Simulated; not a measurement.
**H-GaN-H chair monolayer in a perpendicular field**

Wanted: the out-of-plane response of the H-GaN-H chair monolayer. A positive field points along +c.

Program: an electronic-structure code. Level of theory: plane-wave DFT, PBE-D3(BJ), built-in PAW. Results are calculated unless marked as measured.

### Step 1. Starting point

The cell holds 4 atoms: 2 H, 1 N and 1 Ga. Cell: a = 3.184 Å, b = 3.184 Å, c = 37.393 Å, α = 90.0°, β = 90.0°, γ = 120.0°. Vacuum lies along c.

### Step 2. Relaxing the slab

The starting cell is a guess, so the in-plane lattice and the atoms are relaxed first, with the slab cut off from its images along the normal.

input.yaml reads:

```yaml
crystal:
  lattice:
    - [3.1845, 0.0, 0.0]
    - [-1.59225, 2.7578578984, 0.0]
    - [0.0, 0.0, 37.3933333353]
  atoms:
    - { symbol: H, position: [0.6666666667, 0.3333333333, 0.4573007666] }
    - { symbol: "N", position: [0.6666666667, 0.3333333333, 0.4845783562] }
    - { symbol: Ga, position: [0.3333333333, 0.6666666667, 0.501782849] }
    - { symbol: H, position: [0.3333333333, 0.6666666667, 0.5426992334] }
  periodic: [true, true, false]
kpoints:
  mp_grid: { grid: [12, 12, 1] }
hamiltonian:
  xc: pbe
  dispersion: d3bj
scf:
  occupations: { method: fermi_dirac, width: 0.05 }
  convergence: { dr2_threshold: 1.0e-09 }
relax:
  f_tol: 0.004
  max_steps: 90
  cell: {}
output:
  write_potential: true
  write_density: true
  volumetric_format: npy
```

Started as:

```
> dft run input.yaml --threads 2 --pin off --max-ram 3072MiB --backend cpu --events-out ev --progress --plain --runs-dir out
```

Numbers of over 12 decimals in the logs are rounded to 6 here.

What it wrote:

```text
Warning: relax.cell: scf.convergence.dr2_threshold = 1e-9 eV is looser than the 2.2980047439e-10 eV advised for a relaxation that steers and ends on the stress (1e-10 eV for each atom of the cell: 4, times the square of relax.cell.stress_2d_tol = 0.05 N/m over 13.2 Å (the atoms' height at the walk's start and 5 Å past either face), 3.790e-2 GPa, over a crystal's default 0.05). What an SCF threshold leaves in a stress goes as its square root, and in the free energy as the threshold itself, and one threshold admits the most on a small cell: [figures from the program's tests cut] Set scf.convergence.dr2_threshold to 2.2980047439e-10 eV or tighter. [rest of the remark cut]
Engine: dft, aarch64-unknown-linux-gnu
Pseudopotentials: kind: paw
Pseudopotential: H, paw, valence charge 1, recommended cutoff 420 eV (normal), H.paw
Pseudopotential: N, paw, valence charge 5, recommended cutoff 420 eV (normal), N.paw
Pseudopotential: Ga, paw, valence charge 13, recommended cutoff 420 eV (normal), Ga.paw
Functional definition: PBE
  parameter kappa = 0.804
  parameter beta = 0.066725
  exchange = pbe_x(kappa = kappa, mu = beta*pi^2/3)
  correlation = pbe_c(beta = beta)
Crystal: 4 atoms, lattice volume = 328.403 Å³
Basis set: ecut = 420 eV, 6473 PW (Γ), exchange–correlation on 48×48×500 points (8 copies of the dense FFT grid, shifted against one another)
Bands: 14, of which v1, the nominal top of the filled ones, is band 10 counted from 1 (9 counted from 0)
Symmetry: 6 space group operations
Space group: P3m1 (ITA 156), of the structure as read, at distance tolerance 6.9e-5 Å
k-points: 19 of 144 (time reversal used)
Non-local potential: H, projectors of the file, l = 0: 2, l = 1: 1
Non-local potential: N, projectors of the file, l = 0: 2, l = 1: 2, l = 2: 1
Non-local potential: Ga, projectors of the file, l = 0: 2, l = 1: 2, l = 2: 3, l = 3: 1
PAW form: soft (Blöchl's): semilocal exchange-correlation on the pseudo side does not see the compensation charge
PAW one-centre angular grid: H, 110 points (default); XC on 64 Gauss nodes
PAW one-centre angular grid: N, 110 points (default); XC on 64 Gauss nodes
PAW one-centre angular grid: Ga, 590 points (default); XC on 64 Gauss nodes
Initial density: superposition of atomic densities (neutral atoms: chi_scale 0, normalization atom), corrected by the library's trained network
Initial wavefunctions: pseudopotential atomic-orbital guess
Functional: x = pbe(κ = 0.804, μ = 0.219515), c = pbe(β = 0.066725)
SCF iter   1: F=—  HF=-4199.852900 eV  |F-HF|=—  |Δ(HF+E_count)|=         —  Δρ=1.15e-3  dr2=7.62e-3  ethr=1.77e-3  ⟨swp⟩=8.8  Hψ=2033  notcnv=0
preconditioner: auto → Resta (q_TF=auto, 1.711 Å⁻¹)  ε∞=1.4  [insulator: Δε(μ)=3.081 eV  Ē_g=15.361 eV  σ=0.050 eV  W_gap=1.00  n_scr=20 (ndim 8)  ℏωp=9.2 eV  f_vac=0.840  D(μ)=0.00/eV (n_scr^D=0)  ε∞_Penn≈1.4  vacuum switching on, ρ_ref=1.7e-2 e/Å³]
SCF iter   2: F=—  HF=-4199.853998 eV  |F-HF|=—  |Δ(HF+E_count)|=   1.10e-3  Δρ=6.67e-4  dr2=2.07e-3  ethr=3.81e-5  ⟨swp⟩=3.2  Hψ=721  notcnv=0
SCF iter   3: F=—  HF=-4199.854296 eV  |F-HF|=—  |Δ(HF+E_count)|=   2.98e-4  Δρ=2.37e-4  dr2=7.62e-4  ethr=1.04e-5  ⟨swp⟩=2.5  Hψ=486  notcnv=0
SCF iter   4: F=—  HF=-4199.854227 eV  |F-HF|=—  |Δ(HF+E_count)|=   6.86e-5  Δρ=5.58e-5  dr2=8.67e-6  ethr=3.81e-6  ⟨swp⟩=2.6  Hψ=422  notcnv=0
SCF iter   5: F=—  HF=-4199.854237 eV  |F-HF|=—  |Δ(HF+E_count)|=   1.02e-5  Δρ=2.55e-5  dr2=1.70e-6  ethr=4.34e-8  ⟨swp⟩=3.0  Hψ=555  notcnv=0
SCF iter   6: F=—  HF=-4199.854200 eV  |F-HF|=—  |Δ(HF+E_count)|=   3.73e-5  Δρ=1.08e-5  dr2=2.33e-7  ethr=8.49e-9  ⟨swp⟩=2.7  Hψ=514  notcnv=0
SCF iter   7: F=—  HF=-4199.854200 eV  |F-HF|=—  |Δ(HF+E_count)|=   1.32e-7  Δρ=3.10e-6  dr2=3.16e-8  ethr=1.16e-9  ⟨swp⟩=2.4  Hψ=481  notcnv=0
SCF iter   8: F=—  HF=-4199.854200 eV  |F-HF|=—  |Δ(HF+E_count)|=   2.59e-8  Δρ=1.03e-6  dr2=2.24e-9  ethr=1.58e-10  ⟨swp⟩=2.3  Hψ=473  notcnv=0
SCF iter   9: F=-4199.854200 eV  HF=-4199.854200 eV  |F-HF|=1.46e-11  |Δ(HF+E_count)|=   3.17e-9  Δρ=2.72e-7  dr2=3.75e-10  ethr=5.00e-12  ⟨swp⟩=9.9  Hψ=1791  notcnv=0
SCF 1 converged in 9 iterations: F = -4199.854200 eV  dr2 = 3.75e-10
  greatest PAW one-centre occupation: 0.995 electrons in one spin orbital (limit 2), on the Ga atom at site 2 (counted from 0), in its partial waves of l = 2
relax step   1: F+E_penalty+E_count = -4199.85420022 eV  Δ(F+E_penalty+E_count) = +0.000e0 eV  max|allowed force component| = 9.652e-1 eV/Å  Δτ_max = 0.0000 Å  P = +2.195 N/m  Ω = 328.403 Å³  fix = [c, alpha, beta]  reactions: c +0.000 N/m  (9 SCF iters, accepted)
Crystal: 4 atoms, lattice volume = 326.888 Å³
Basis set: ecut = 420 eV, 6413 PW (Γ), exchange–correlation on 48×48×500 points (8 copies of the dense FFT grid, shifted against one another)
Initial density: handed on by an earlier stage of this run
Initial wavefunctions: those handed on with the density
iter 1 solved again at ethr=3.41e-4 eV; its pass at ethr=3.10e-3 eV (dr2=6.82e-2 eV) is discarded
SCF iter   1: F=—  HF=-4199.927332 eV  |F-HF|=—  |Δ(HF+E_count)|=         —  Δρ=3.93e-3  dr2=7.00e-2  ethr=3.41e-4  ⟨swp⟩=1.7  Hψ=2223  notcnv=0
preconditioner: auto → Resta (q_TF=auto, 1.713 Å⁻¹)  ε∞=1.4  [insulator: Δε(μ)=2.824 eV  Ē_g=15.011 eV  σ=0.050 eV  W_gap=1.00  n_scr=20 (ndim 8)  ℏωp=9.2 eV  f_vac=0.843  D(μ)=0.00/eV (n_scr^D=0)  ε∞_Penn≈1.4  vacuum switching on, ρ_ref=1.6e-2 e/Å³]
SCF iter   2: F=—  HF=-4199.913485 eV  |F-HF|=—  |Δ(HF+E_count)|=   1.38e-2  Δρ=1.73e-3  dr2=1.35e-2  ethr=3.41e-4  ⟨swp⟩=5.6  Hψ=842  notcnv=0
SCF iter   3: F=—  HF=-4199.910632 eV  |F-HF|=—  |Δ(HF+E_count)|=   2.85e-3  Δρ=1.00e-3  dr2=1.26e-3  ethr=6.75e-5  ⟨swp⟩=3.7  Hψ=618  notcnv=0  defer=1
SCF iter   4: F=—  HF=-4199.910570 eV  |F-HF|=—  |Δ(HF+E_count)|=   6.19e-5  Δρ=3.82e-4  dr2=3.50e-4  ethr=6.31e-6  ⟨swp⟩=2.6  Hψ=482  notcnv=0
SCF iter   5: F=—  HF=-4199.910502 eV  |F-HF|=—  |Δ(HF+E_count)|=   6.80e-5  Δρ=4.75e-5  dr2=5.16e-6  ethr=1.75e-6  ⟨swp⟩=2.1  Hψ=382  notcnv=0
SCF iter   6: F=—  HF=-4199.910477 eV  |F-HF|=—  |Δ(HF+E_count)|=   2.57e-5  Δρ=1.70e-5  dr2=6.29e-7  ethr=2.58e-8  ⟨swp⟩=2.8  Hψ=510  notcnv=0
SCF iter   7: F=—  HF=-4199.910438 eV  |F-HF|=—  |Δ(HF+E_count)|=   3.90e-5  Δρ=5.68e-6  dr2=9.16e-8  ethr=3.14e-9  ⟨swp⟩=2.5  Hψ=485  notcnv=0
SCF iter   8: F=—  HF=-4199.910438 eV  |F-HF|=—  |Δ(HF+E_count)|=   2.55e-8  Δρ=1.84e-6  dr2=9.86e-9  ethr=4.58e-10  ⟨swp⟩=2.7  Hψ=522  notcnv=0
SCF iter   9: F=-4199.910438 eV  HF=-4199.910438 eV  |F-HF|=2.75e-10  |Δ(HF+E_count)|=   2.19e-9  Δρ=5.88e-7  dr2=7.93e-10  ethr=5.00e-12  ⟨swp⟩=8.6  Hψ=2095  notcnv=0
[...]
SCF iter   3: F=—  HF=-4199.913798 eV  |F-HF|=—  |Δ(HF+E_count)|=   5.77e-5  Δρ=1.04e-4  dr2=2.60e-5  ethr=1.36e-6  ⟨swp⟩=3.1  Hψ=473  notcnv=0
SCF iter   4: F=—  HF=-4199.913766 eV  |F-HF|=—  |Δ(HF+E_count)|=   3.16e-5  Δρ=2.84e-5  dr2=6.13e-6  ethr=1.30e-7  ⟨swp⟩=3.1  Hψ=474  notcnv=0
SCF iter   5: F=—  HF=-4199.913766 eV  |F-HF|=—  |Δ(HF+E_count)|=   2.65e-7  Δρ=7.99e-6  dr2=1.17e-7  ethr=3.07e-8  ⟨swp⟩=2.9  Hψ=464  notcnv=0
SCF iter   6: F=—  HF=-4199.913727 eV  |F-HF|=—  |Δ(HF+E_count)|=   3.85e-5  Δρ=1.86e-6  dr2=7.76e-9  ethr=5.87e-10  ⟨swp⟩=2.6  Hψ=511  notcnv=0
SCF iter   7: F=-4199.913727 eV  HF=-4199.913727 eV  |F-HF|=5.46e-12  |Δ(HF+E_count)|=   1.18e-8  Δρ=5.02e-7  dr2=4.97e-10  ethr=5.00e-12  ⟨swp⟩=9.6  Hψ=1763  notcnv=0
SCF 3 converged in 7 iterations: F = -4199.913727 eV  dr2 = 4.97e-10
relax step   3: F+E_penalty+E_count = -4199.91372730 eV  Δ(F+E_penalty+E_count) = -3.290e-3 eV  max|allowed force component| = 3.664e-2 eV/Å  Δτ_max = 0.0017 Å  P = +0.472 N/m  Ω = 330.265 Å³  energy of the carried Pulay correction = -5.959e-4 eV  fix = [c, alpha, beta]  reactions: c +0.000 N/m  (7 SCF iters, accepted)
[...]
relax step   4: F+E_penalty+E_count = -4199.91392233 eV  Δ(F+E_penalty+E_count) = -1.950e-4 eV  max|allowed force component| = 6.076e-3 eV/Å  Δτ_max = 0.0017 Å  P = +0.016 N/m  Ω = 332.907 Å³  energy of the carried Pulay correction = -1.436e-3 eV  fix = [c, alpha, beta]  reactions: c +0.000 N/m  (7 SCF iters, accepted)
[...]
relax step   5: F+E_penalty+E_count = -4199.91389650 eV  Δ(F+E_penalty+E_count) = +2.583e-5 eV  max|allowed force component| = 2.999e-3 eV/Å  Δτ_max = 0.0001 Å  P = +0.000 N/m  Ω = 332.993 Å³  energy of the carried Pulay correction = -1.463e-3 eV  fix = [c, alpha, beta]  reactions: c +0.000 N/m  (5 SCF iters, accepted)
Initial wavefunctions: pseudopotential atomic-orbital guess (no wavefunctions were taken with the density)
iter 1 solved again at ethr=2.63e-7 eV; its pass at ethr=3.10e-3 eV (dr2=5.27e-5 eV) is discarded
SCF iter   1: F=—  HF=-4199.912400 eV  |F-HF|=—  |Δ(HF+E_count)|=         —  Δρ=9.98e-5  dr2=1.05e-6  ethr=2.63e-7  ⟨swp⟩=4.6  Hψ=3057  notcnv=0
preconditioner: auto → Resta (q_TF=auto, 1.707 Å⁻¹)  ε∞=1.4  [insulator: Δε(μ)=2.956 eV  Ē_g=15.043 eV  σ=0.050 eV  W_gap=1.00  n_scr=20 (ndim 8)  ℏωp=9.1 eV  f_vac=0.846  D(μ)=0.00/eV (n_scr^D=0)  ε∞_Penn≈1.4  vacuum switching on, ρ_ref=1.6e-2 e/Å³]
SCF iter   2: F=—  HF=-4199.914295 eV  |F-HF|=—  |Δ(HF+E_count)|=   1.89e-3  Δρ=5.00e-5  dr2=3.09e-7  ethr=5.24e-9  ⟨swp⟩=2.6  Hψ=549  notcnv=0
SCF iter   3: F=—  HF=-4199.915374 eV  |F-HF|=—  |Δ(HF+E_count)|=   1.08e-3  Δρ=1.13e-5  dr2=1.50e-7  ethr=1.55e-9  ⟨swp⟩=3.1  Hψ=601  notcnv=0
SCF iter   4: F=—  HF=-4199.915492 eV  |F-HF|=—  |Δ(HF+E_count)|=   1.18e-4  Δρ=1.29e-6  dr2=3.26e-9  ethr=7.48e-10  ⟨swp⟩=2.8  Hψ=514  notcnv=0
iter 5 met the thresholds in force, and the SCF goes on: an eigenvalue changes by 6.00 meV, over its tolerance of 1.02 meV (output.eigenvalues, Limitations)
SCF iter   5: F=-4199.915496 eV  HF=-4199.915496 eV  |F-HF|=3.80e-7  |Δ(HF+E_count)|=   3.71e-6  Δρ=3.65e-7  dr2=1.63e-10  ethr=5.00e-12  ⟨swp⟩=16.9  Hψ=2458  notcnv=0
iter 6 met the thresholds in force, and the SCF goes on: an eigenvalue changes by 5.99 meV, over its tolerance of 1.03 meV (output.eigenvalues, Limitations)
SCF iter   6: F=-4199.915496 eV  HF=-4199.915496 eV  |F-HF|=7.27e-8  |Δ(HF+E_count)|=   3.07e-7  Δρ=1.38e-7  dr2=2.82e-11  ethr=1.00e-12  ⟨swp⟩=8.0  Hψ=1865  notcnv=0
Mixer restart at iter 6: flushing history
SCF iter   7: F=-4199.915496 eV  HF=-4199.915496 eV  |F-HF|=3.09e-11  |Δ(HF+E_count)|=   7.28e-8  Δρ=8.52e-8  dr2=2.68e-11  ethr=1.00e-12  ⟨swp⟩=6.6  Hψ=1665  notcnv=0
SCF 6 converged in 7 iterations: F = -4199.915496 eV  dr2 = 2.68e-11
relax step   6: F+E_penalty+E_count = -4199.91549627 eV  Δ(F+E_penalty+E_count) = -1.600e-3 eV  max|allowed force component| = 2.526e-3 eV/Å  Δτ_max = 0.0000 Å  P = +0.029 N/m  Ω = 332.993 Å³  fix = [c, alpha, beta]  reactions: c +0.000 N/m  stress off target by 2.87e-2 N/m on what of the cell is left free  SCF on the basis re-selected at this cell (its energy is not comparable with the rows above)  (7 SCF iters)
basis re-selected at this cell: Δ(F+E_penalty+E_count) = -1.600e-3 eV, ΔP = +0.028 N/m vs the last step (what re-selecting the basis moved, of the pressure what is left beyond the Pulay correction that the steps carried, after the strain that the cell walked since its last selection, with what the two solves' SCF thresholds leave and, on support functions, any second-order correction that the steps lacked; it is no m [...]
WARN: The output density's exchange-correlation potential varies sharply where the density is thin. Do not read a vacuum level from v_tot or v_xc, or from such a field of the output density. On a cell that repeats whose density bears no net charge and no dipole along the vacuum's axis use v_es (v_loc + v_h of the components); under efield.dipole_correction with no amplitude use v_es + v_field, which holds any externa [...]
SCF converged after 7 iterations
an eigenvalue changed by more than its tolerance at an iteration that met the thresholds in force, so the SCF went on 2 times, its first undamped step at iteration 6: the last check found none over its tolerance
Free energy (F): -4199.915496 eV
Harris-Foulkes:  -4199.915496 eV  (|F-HF|=3.09e-11)
Internal energy: -4199.915496 eV  (E = F + TS)
E sigma→0 (E₀):  -4199.915496 eV
Fermi energy:    -4.269211 eV
--- Per-component energies (eV) ---
  E_band       = -292.142739
  E_kinetic    = 273.726020
  E_local      = -36757.425204  (includes V_loc(G=0)·N_el)
  E_nonlocal   = 475.677129
  E_hartree    = 18153.843966
  E_xc         = -146.183910
  E_vxc        = -156.340179  (∫ρ·V_xc dr)
  E_paw        = -2119.557795  (= ΣΔE_a)
  E_vpaw       = -435.465469  (= ΣTr[D̂ρ^β])
  E_aug_tail   = -0.002514  (compensation charges beyond the density's cutoff)
  E_ewald      = 15920.299174
  E_disp       = -0.292361  (pairwise vdW)
  E_smearing   = -0.000000  (= −TS)
  E_closure    = -0.000000  (closes the sum)
  Σ components = -4199.915496   (vs F -4199.915496, Δ=0.00e0)
--- Forces (eV/Å), atoms counted from 1 ---
  atom   1  H     -0.00000000     0.00000000    -0.00252527
  atom   2  N     -0.00000000    -0.00000000     0.00240889
  atom   3  Ga    -0.00000000     0.00000000     0.00063049
  atom   4  H      0.00000000    -0.00000000    -0.00051286
  max |Σ_I F_I| component: 1.25e-6 eV/Å
--- 2D stress c σ (N/m, compression-positive) ---
        0.028703      -0.000000      -0.000000
       -0.000000       0.028703      -0.000000
       -0.000000      -0.000000       0.000000
  P = ½ c Tr σ = 0.0287 N/m
--- Band table (eV; the first three rows and the last of 19) ---
  k-point 0: bands = [... 6 lower, -12.4549, -7.5198, -5.7820, -5.7820, -2.8073 (-2.8073°), -1.5704, -1.2250, -0.6772]
  k-point 1: bands = [... 6 lower, -12.3953, -7.5031, -6.2047, -5.8750, -2.5837 (-2.5837°), -1.4105, -1.0236, -0.4989]
  k-point 2: bands = [... 6 lower, -12.2262, -7.6634, -6.9014, -6.1194, -2.1194 (-2.1194°), -0.9823, -0.5242, 0.0057]
  k-point 18: bands = [... 6 lower, -10.8090, -10.3017, -9.0219, -6.3437, 0.7349, 1.6224, 2.8049, 2.9880]
  ° read free of the cell's end (the report's vacuum.weakly_bound_levels)
--- Relaxed structure (5 steps of the walk, 5 accepted, 1 SCFs on fresh bases) ---
  F+E_penalty+E_count = -4199.91549627 eV   max|allowed force component| = 2.526e-3 eV/Å   (the final SCF, on the basis selected at the relaxed cell)
  cell:  # Å, volume = 332.9933 Å³
    - [3.206678, 1.6414956843260499e-18, 0]
    - [-1.603339, 2.777065, 0]
    - [0, 0, 37.3933333353]
  atoms:
    - { symbol: H, position: [0.666667, 0.333333, 0.456057] }
    - { symbol: N, position: [0.666667, 0.333333, 0.483446] }
    - { symbol: Ga, position: [0.333333, 0.666667, 0.502734] }
    - { symbol: H, position: [0.333333, 0.666667, 0.544123] }
```

Run time: 31 s. Hardware: 2 threads of Arm Neoverse V2, shared host; peak memory 0.5 GiB; 59 s of CPU time.

The steps of the relaxation:

```csv
step,energy less that of the first step (eV),largest force component (eV/Å),volume (Å³)
1,0.0000,0.9652,328.40
2,-0.0562,0.1325,326.89
3,-0.0595,0.0366,330.26
4,-0.0597,0.0061,332.91
5,-0.0597,0.0030,332.99
6*,-0.0613,0.0025,332.99
```

Relaxation steps marked * repeat the geometry before them on a plane-wave basis chosen anew for their cell, so energy and pressure can jump there.

The run keeps the 6 symmetry operations that it works with, so distortions that break them were not tested.

```
cell as run  before  after  change
      a (Å)   3.184  3.207  +0.7 %
      b (Å)   3.184  3.207  +0.7 %
```

The atoms that moved most (Å, along periodic axes as changes of fractional coordinates times the final cell, across vacuum about the mean position):

| atom | dx | dy | dz | length |
| --- | --- | --- | --- | --- |
| H4 | 0.000 | 0.000 | 0.053 | 0.053 |
| H1 | 0.000 | 0.000 | -0.047 | 0.047 |
| N2 | 0.000 | 0.000 | -0.042 | 0.042 |
| Ga3 | 0.000 | 0.000 | 0.036 | 0.036 |

The relaxed structure:

```xyz
4
Lattice="3.2067 0.0000 0.0000 -1.6033 2.7771 0.0000 0.0000 0.0000 37.3933" Properties=species:S:1:pos:R:3
H     1.6033    0.9257   17.0535
N     1.6033    0.9257   18.0777
Ga    0.0000    1.8514   18.7989
H     0.0000    1.8514   20.3466
```

Numbers from this step:

```yaml
gap_on_the_k_mesh: 2.975 eV
```

The lattice constant a goes from 3.184 to 3.207 Å.

(Continued in part 2 of 2.)

[Logs are printed without paths, hosts, clocks, repeated set-up lines and the standing remarks that a program may print on its own settings, such as how far it seeks lower states.]

[Hosts, paths, dates, database ids (printed as entryN), source tags and the programs' standing remarks are cut or masked in the printed files.]

[Maps of the electrostatic potential energy from the program leave out the sawtooth potential of an applied field or a dipole correction, so their vacuum need not be flat; planar profiles and work functions include it.]
